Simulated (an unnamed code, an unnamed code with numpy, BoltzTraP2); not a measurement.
**Strain and the band edges of SnCl2 (invented, CdI2 type)**

Wanted: volume and shear deformation potentials of SnCl2 (invented, CdI2 type), with elastic constants from the same runs. The cell was relaxed beforehand at this level; its volume lies 10.8 % over that of the starting entry.

Program: the unnamed code. Level of theory: DFT PBEsol, scalar-relativistic, plane waves, PAW. Results are calculated unless marked as measured.

Report form: the programs' logs are mostly left out.

## 1. The structure

Symmetry: P-3m1, No. 164, trigonal system. The conventional cell has a = 4.203 Å, b = 4.203 Å, c = 6.196 Å, α = 90.00°, β = 90.00°, γ = 120.00°. Nearest to Sn lie 6 Cl at 2.85 Å. Nearest to Cl lie 3 Sn at 2.85 Å. Farther neighbours and most contacts between anions are not listed.

## 2. Tighter thresholds

The runs that follow take small differences, which need a base closer to rest than an ordinary relaxation gives.

input.yaml

```yaml
crystal:
  lattice:
    - [4.2029731253, 0.0, 0.0]
    - [-2.1014865626, 3.6398814979, 0.0]
    - [0.0, 0.0, 6.1955239824]
  atoms:
    - { symbol: Sn, position: [0.0, 0.0, 0.0] }
    - { symbol: Cl, position: [0.3333333333, 0.6666666667, 0.240191385] }
    - { symbol: Cl, position: [0.6666666667, 0.3333333333, 0.759808615] }
kpoints:
  mp_grid: { grid: [9, 9, 6] }
hamiltonian:
  xc: pbesol
scf:
  occupations: { method: fixed }
output:
  forces: true
  stress: true
  eigenvalues: true
relax:
  adjacent_minimum: "off"
  f_tol: 0.001
  max_steps: 60
  cell: { stress_tol: 0.01 }
```

The run is started by

```bash
$ dft run input.yaml --threads 2 --pin off --max-ram 5120MiB --backend cpu --events-out ev --progress --plain --runs-dir out
```

The job ended after 6.1 s (2 threads of Intel Xeon Platinum 8488C (Sapphire Rapids), shared host; peak memory 0.48 GiB; 12 s of CPU time).

Little changed from the start: no atom moved by 0.005 Å and no cell edge by 0.1 %.

This step gave:

- free energy: -8074.1999 eV
- pressure: 0.003507 GPa
- energy per atom: -2691.4000 eV
- volume per atom: 31.61 Å³
- VBM k: 0.3333, 0.3333, -0.5
- CBM k: 0, 0, -0.5
- gap on the ground-state mesh: 2.039 eV
- direct gap on the ground-state mesh: 2.603 eV

## 3. Curvature at the band edges

Central differences along 13 directions give the curvature at each extremum. Two step lengths are used, which the caption names.

input.yaml

```yaml
crystal:
  lattice:
    - [4.2040021471, 0.0, 0.0]
    - [-2.1020010735, 3.640772657, 0.0]
    - [0.0, 0.0, 6.1948275746]
  atoms:
    - { symbol: Sn, position: [0.0, 0.0, 0.0] }
    - { symbol: Cl, position: [0.3333333333, 0.6666666667, 0.2400596273] }
    - { symbol: Cl, position: [0.6666666667, 0.3333333333, 0.7599403727] }
kpoints:
  mp_grid: { grid: [9, 9, 6] }
hamiltonian:
  xc: pbesol
scf:
  occupations: { method: gaussian, width: 0.01 }
  n_extra_bands: 9
output:
  eigenvalues: true
  eigenstates:
    kpoints:
      - [0.0, 0.0, -0.5]
      - [0.005352702, -0.002676351, -0.5]
      - [0.0, 0.004635576, -0.5]
      - [0.0, 0.0, -0.492112501]
      - [0.003784932, 0.001385381, -0.5]
      - [0.003784932, -0.005170313, -0.5]
      - [0.003784932, -0.001892466, -0.494422696]
      - [0.003784932, -0.001892466, -0.505577304]
      [... 98 more points cut here ...]
checkpoint:
  read: start.run
  write: ck
  compress: false
  write_wavefunctions: false
  write_every: 100000
```

Wall time 4.2 s (2 threads); peak memory 0.46 GiB; 8.1 s of CPU time.

Numbers from this step:

```
gap                             : 2.039 eV
least direct gap at the extrema : 2.603 eV
```

Principal masses from central differences at 0.008 and 0.03 1/Å; none where several bands meet, where no mass tensor could be fitted or where the gap at the point is too small for a parabola. Band extrema:

```tsv
band	point	k1	k2	k3	valleys in the zone	degeneracy	E - E_VBM (eV)	direct gap there (eV)	m1 (m_e)	m2 (m_e)	m3 (m_e)	DOS mass of one valley (m_e)	conductivity mass (m_e)	non-parabolicity (1/eV)
conduction	A	0	0	-0.5	1	1	2.039	2.603	0.398	0.398	2.03	0.685	0.543	-
valence	H	0.3333	0.3333	-0.5	2	1	0	4.096	1.02	1.02	1.96	1.27	1.21	-
```

The refined gap is 2.039 eV, within a few meV of the value on the ground-state mesh.

## 4. Strained cell: uniform, +0.5 %

Uniform scaling of the cell gives the volume potentials and the stiffness against it.

The cell differs from the one that the last finished run ended in (a 4.204 → 4.225 Å, b 4.204 → 4.225 Å, c 6.195 → 6.226 Å).

input.yaml

```yaml
crystal:
  lattice:
    - [4.2250221579, 0.0, 0.0]
    - [-2.1125110789, 3.6589765203, 0.0]
    - [0.0, 0.0, 6.2258017124]
  atoms:
    - { symbol: Sn, position: [0.0, 0.0, 0.0] }
    - { symbol: Cl, position: [0.3333333333, 0.6666666667, 0.2400596273] }
    - { symbol: Cl, position: [0.6666666667, 0.3333333333, 0.7599403727] }
kpoints:
  mp_grid: { grid: [6, 6, 4] }
hamiltonian:
  xc: pbesol
scf:
  occupations: { method: gaussian, width: 0.01 }
  n_extra_bands: 6
output:
  forces: true
  stress: true
  eigenvalues: true
  eigenstates: { kpoints: [[0.0, 0.0, 0.5], [0.333333333, 0.333333333, 0.5]] }
  write_potential: true
  volumetric_format: npy
relax:
  adjacent_minimum: "off"
  f_tol: 0.002
  max_steps: 30
```

It took 3.6 s on 2 threads; peak memory 0.43 GiB; 6.7 s of CPU time.

Relaxation path:

```tsv
step	energy less that of the first step (eV)	largest force component (eV/Å)
1	0.0000	0.0787
2	-0.0013	0.0355
3	-0.0016	0.0006
4	-0.0016	0.0006
```

The run keeps the 12 symmetry operations that it works with, so distortions that break them were not tested.

The atoms that moved most (Å):

```tsv
atom	dx	dy	dz	length
Cl3	0.000	0.000	0.021	0.021
Cl2	0.000	0.000	-0.021	0.021
```

The relaxed structure:

```xyz
3
Lattice="4.2250 0.0000 0.0000 -2.1125 3.6590 0.0000 0.0000 0.0000 6.2258" Properties=species:S:1:pos:R:3 pbc="T T T"
Sn    0.0000    0.0000    0.0000
Cl    0.0000    2.4393    1.4738
Cl    2.1125    1.2197    4.7520
```

From the run's Fermi level; bands 1 to 14 are filled. Levels at the listed points:

```tsv
k1	k2	k3	band 12 (eV)	band 13 (eV)	band 14 (eV)	band 15 (eV)	band 16 (eV)	band 17 (eV)
0	0	0.5	-3.223	-3.223	-1.624	1.016	2.828	2.828
0.3333	0.3333	0.5	-2.902	-2.902	-1.016	3.131	3.131	3.455
```

The pressure is -0.14 GPa.

First to last step the energy falls by 0.002 eV; the largest move, 0.021 Å, is that of Cl3 and 1 other atom alike.

## 5. Strained cell: uniform, -0.5 %

The same strain reversed: the difference of the two runs gives the linear term.

The cell differs from the one that the last finished run ended in (a 4.225 → 4.183 Å, b 4.225 → 4.183 Å, c 6.226 → 6.164 Å).

input.yaml: that of step 4 with these lines changed.

```diff
@@ -2,5 +2,5 @@
   lattice:
-    - [4.2250221579, 0.0, 0.0]
-    - [-2.1125110789, 3.6589765203, 0.0]
-    - [0.0, 0.0, 6.2258017124]
+    - [4.1829821364, 0.0, 0.0]
+    - [-2.0914910682, 3.6225687937, 0.0]
+    - [0.0, 0.0, 6.1638534367]
   atoms:
```

Elapsed: 3.4 s, on 2 threads; peak memory 0.44 GiB; 6.4 s of CPU time.

Relaxation path:

```tsv
step	energy less that of the first step (eV)	largest force component (eV/Å)
1	0.0000	0.0832
2	-0.0012	0.0444
3	-0.0017	0.0006
4	-0.0017	0.0006
```

The run keeps the 12 symmetry operations that it works with, so distortions that break them were not tested.

The atoms that moved most (Å):

```tsv
atom	dx	dy	dz	length
Cl2	0.000	0.000	0.021	0.021
Cl3	0.000	0.000	-0.021	0.021
```

Final coordinates:

```
Sn Cl
1.0
     4.18298    0.00000    0.00000
    -2.09149    3.62257    0.00000
     0.00000    0.00000    6.16385
Sn Cl
1 2
Cartesian
  0.0000 0.0000 0.0000
  0.0000 2.4150 1.5007
  2.0915 1.2075 4.6631
```

From the run's Fermi level; bands 1 to 14 are filled. Levels at the listed points:

```tsv
k1	k2	k3	band 12 (eV)	band 13 (eV)	band 14 (eV)	band 15 (eV)	band 16 (eV)	band 17 (eV)
0	0	0.5	-3.228	-3.228	-1.54	1.023	2.857	2.857
0.3333	0.3333	0.5	-2.955	-2.955	-1.023	3.017	3.017	3.507
```

The pressure is 0.15 GPa.

First to last step the energy falls by 0.002 eV; the largest move, 0.021 Å, is that of Cl2 and 1 other atom alike.

## 6. Strained cell: along x, +0.5 %

A stretch along x gives the potentials and stresses for that axis.

The cell differs from the one that the last finished run ended in (a 4.183 → 4.225 Å, b 4.183 → 4.209 Å, c 6.164 → 6.195 Å).

input.yaml: that of step 5 with these lines changed.

```diff
@@ -2,5 +2,5 @@
   lattice:
-    - [4.1829821364, 0.0, 0.0]
-    - [-2.0914910682, 3.6225687937, 0.0]
-    - [0.0, 0.0, 6.1638534367]
+    - [4.2250221579, 0.0, 0.0]
+    - [-2.1125110789, 3.640772657, 0.0]
+    - [0.0, 0.0, 6.1948275746]
   atoms:
```

It took 5.2 s on 2 threads; peak memory 0.47 GiB; 10 s of CPU time.

Relaxation path:

```tsv
step	energy less that of the first step (eV)	largest force component (eV/Å)
1	0.0000	0.0259
2	-0.0002	0.0124
3	-0.0002	0.0015
```

The run keeps the 4 symmetry operations that it works with, so distortions that break them were not tested.

The relaxed structure:

```xyz
3
Lattice="4.2250 0.0000 0.0000 -2.1125 3.6408 0.0000 0.0000 0.0000 6.1948" Properties=species:S:1:pos:R:3 pbc="T T T"
Sn    0.0000    0.0000    0.0000
Cl    0.0000    2.4306    1.4802
Cl    2.1125    1.2102    4.7146
```

From the run's Fermi level; bands 1 to 14 are filled. Levels at the listed points:

```tsv
k1	k2	k3	band 12 (eV)	band 13 (eV)	band 14 (eV)	band 15 (eV)	band 16 (eV)	band 17 (eV)
0	0	0.5	-3.23	-3.22	-1.599	1.016	2.825	2.843
0.3333	0.3333	0.5	-2.916	-2.91	-1.016	3.092	3.111	3.467
```

From the first step to the last the energy fell by 0.000 eV, and the largest move was 0.008 Å (Cl3 and 1 other atom alike).

## 7. Strained cell: along x, -0.5 %

The opposite sign, so that central differences cancel the even orders.

The cell differs from the one that the last finished run ended in (a 4.225 → 4.183 Å, b 4.209 → 4.199 Å, γ 120.1 → 119.9°).

input.yaml: that of step 6 with these lines changed.

```diff
@@ -2,4 +2,4 @@
   lattice:
-    - [4.2250221579, 0.0, 0.0]
-    - [-2.1125110789, 3.640772657, 0.0]
+    - [4.1829821364, 0.0, 0.0]
+    - [-2.0914910682, 3.640772657, 0.0]
     - [0.0, 0.0, 6.1948275746]
```

Wall time 5.1 s (2 threads); peak memory 0.47 GiB; 9.8 s of CPU time.

Relaxation path:

```tsv
step	energy less that of the first step (eV)	largest force component (eV/Å)
1	0.0000	0.0275
2	-0.0002	0.0138
3	-0.0002	0.0016
```

Forces are held to the 4 operations that the run works with; a distortion that breaks them can't arise in this run.

Final coordinates:

```xyz
3
Lattice="4.1830 0.0000 0.0000 -2.0915 3.6408 0.0000 0.0000 0.0000 6.1948" Properties=species:S:1:pos:R:3 pbc="T T T"
Sn    0.0000    0.0000    0.0000
Cl    0.0000    2.4237    1.4942
Cl    2.0915    1.2171    4.7006
```

From the run's Fermi level; bands 1 to 14 are filled. Levels at the listed points:

```tsv
k1	k2	k3	band 12 (eV)	band 13 (eV)	band 14 (eV)	band 15 (eV)	band 16 (eV)	band 17 (eV)
0	0	0.5	-3.232	-3.221	-1.566	1.023	2.843	2.862
0.3333	0.3333	0.5	-2.948	-2.942	-1.023	3.039	3.058	3.497
```

## 8. Strained cell: along z, +0.5 %

A stretch along z gives the potentials and stresses for that axis.

The cell differs from the one that the last finished run ended in (a 4.183 → 4.204 Å, c 6.195 → 6.226 Å; other edges change by under 0.2 %).

input.yaml: that of step 7 with these lines changed.

```diff
@@ -2,5 +2,5 @@
   lattice:
-    - [4.1829821364, 0.0, 0.0]
-    - [-2.0914910682, 3.640772657, 0.0]
-    - [0.0, 0.0, 6.1948275746]
+    - [4.2040021471, 0.0, 0.0]
+    - [-2.1020010735, 3.640772657, 0.0]
+    - [0.0, 0.0, 6.2258017124]
   atoms:
```

Wall time 2.9 s (2 threads); peak memory 0.44 GiB; 5.5 s of CPU time.

From the run's Fermi level; bands 1 to 14 are filled. Levels at the listed points:

```tsv
k1	k2	k3	band 12 (eV)	band 13 (eV)	band 14 (eV)	band 15 (eV)	band 16 (eV)	band 17 (eV)
0	0	0.5	-3.226	-3.226	-1.592	1.023	2.847	2.847
0.3333	0.3333	0.5	-2.935	-2.935	-1.023	3.08	3.08	3.486
```

## 9. Strained cell: along z, -0.5 %

The cell differs from the one that the last finished run ended in (c 6.226 → 6.164 Å).

input.yaml: that of step 8 with these lines changed.

```diff
@@ -4,3 +4,3 @@
     - [-2.1020010735, 3.640772657, 0.0]
-    - [0.0, 0.0, 6.2258017124]
+    - [0.0, 0.0, 6.1638534367]
   atoms:
```

It took 2.9 s on 2 threads; peak memory 0.44 GiB.

From the run's Fermi level; bands 1 to 14 are filled. Levels at the listed points:

```tsv
k1	k2	k3	band 12 (eV)	band 13 (eV)	band 14 (eV)	band 15 (eV)	band 16 (eV)	band 17 (eV)
0	0	0.5	-3.227	-3.227	-1.574	1.016	2.838	2.838
0.3333	0.3333	0.5	-2.923	-2.923	-1.016	3.071	3.071	3.477
```

## 10. Deformation potentials

Levels of different cells share no zero. Differences between bands need none; single edges are taken against the potential at the nuclei and a deep semicore band.

This step: DFT PBEsol, scalar-relativistic, plane waves, PAW (unnamed code with numpy post-processing).

This step gave:

- conduction volume potential: -0.718 eV, from the deepest semicore band
- valence volume potential: -0.266 eV, from the deepest semicore band
- longitudinal constants: 29.3, 29.3, 3.1 GPa, along x, y and z of the run's Cartesian frame, ions relaxed
- modulus for uniform scaling (Voigt): 9.5 GPa
- bulk modulus: 3 GPa
- volume deformation potential of the gap: -0.453 eV, dE_gap/dlnV

Central differences at +-0.005; hydro per unit volume strain; mean over a degenerate set; potential at the nuclei: smooth potential under a Gaussian of 0.2 Å, mean over atoms; neither reference gives absolute potentials. Deformation, by row:

```tsv
strain	band	point	kx (Å⁻¹)	ky (Å⁻¹)	kz (Å⁻¹)	dE/d(strain), from the electrostatic potential at the nuclei (eV)	the same from the deepest semicore band (eV)	lowest branch less the mean (eV)	highest branch less the mean (eV)
hydro	conduction	A	0	0	-0.507	-1.616	-0.718	-	-
hydro	valence	H	-0.996	0	-0.507	-1.163	-0.266	-	-
xx	conduction	A	0	0	-0.507	-2.593	-1.34	-	-
xx	valence	H	-0.996	0	-0.507	-1.146	0.107	-	-
zz	conduction	A	0	0	-0.507	0.345	0.467	-	-
zz	valence	H	-0.996	0	-0.507	-1.083	-0.961	-	-
```

One per cent more volume, by uniform scaling, moves the gap of 2.04 eV by -5 meV.

## 11. What came out

- conduction volume potential: -0.718 eV, from the deepest semicore band
- valence volume potential: -0.266 eV, from the deepest semicore band
- longitudinal constants: 29.3, 29.3, 3.1 GPa, along x, y and z of the run's Cartesian frame, ions relaxed
- modulus for uniform scaling (Voigt): 9.5 GPa
- bulk modulus: 3 GPa
- volume deformation potential of the gap: -0.453 eV, dE_gap/dlnV

**Reading.** The gap changes by -0.45 eV per unit of uniform volume strain; no pressure coefficient is given, since the simple scheme used here fails for monoclinic and triclinic cells, for very soft cells and where levels near the edge can cross. Uniform shrinking of the cell opens the gap. Differences between bands need no reference. Shifts of a single edge depend on the reference, and neither one used here is absolute. Spin–orbit coupling is left out, which can shift and split bands of the heavier elements. The structure was built on a prototype and is not known to exist; its stability against other structures was not tested. If the crystal is layered, the relaxed spacing and all that follows from it lack the dispersion forces that bind the layers.

[Launcher and loader lines and one remark on files are left out of these logs.]

[Logs are printed without paths, hosts, clocks, repeated set-up lines and the standing remarks that a program may print on its own settings, such as how far it seeks lower states.]

[Hosts, paths, dates, database ids (printed as entryN), source tags and the programs' standing remarks are cut or masked in the printed files.]
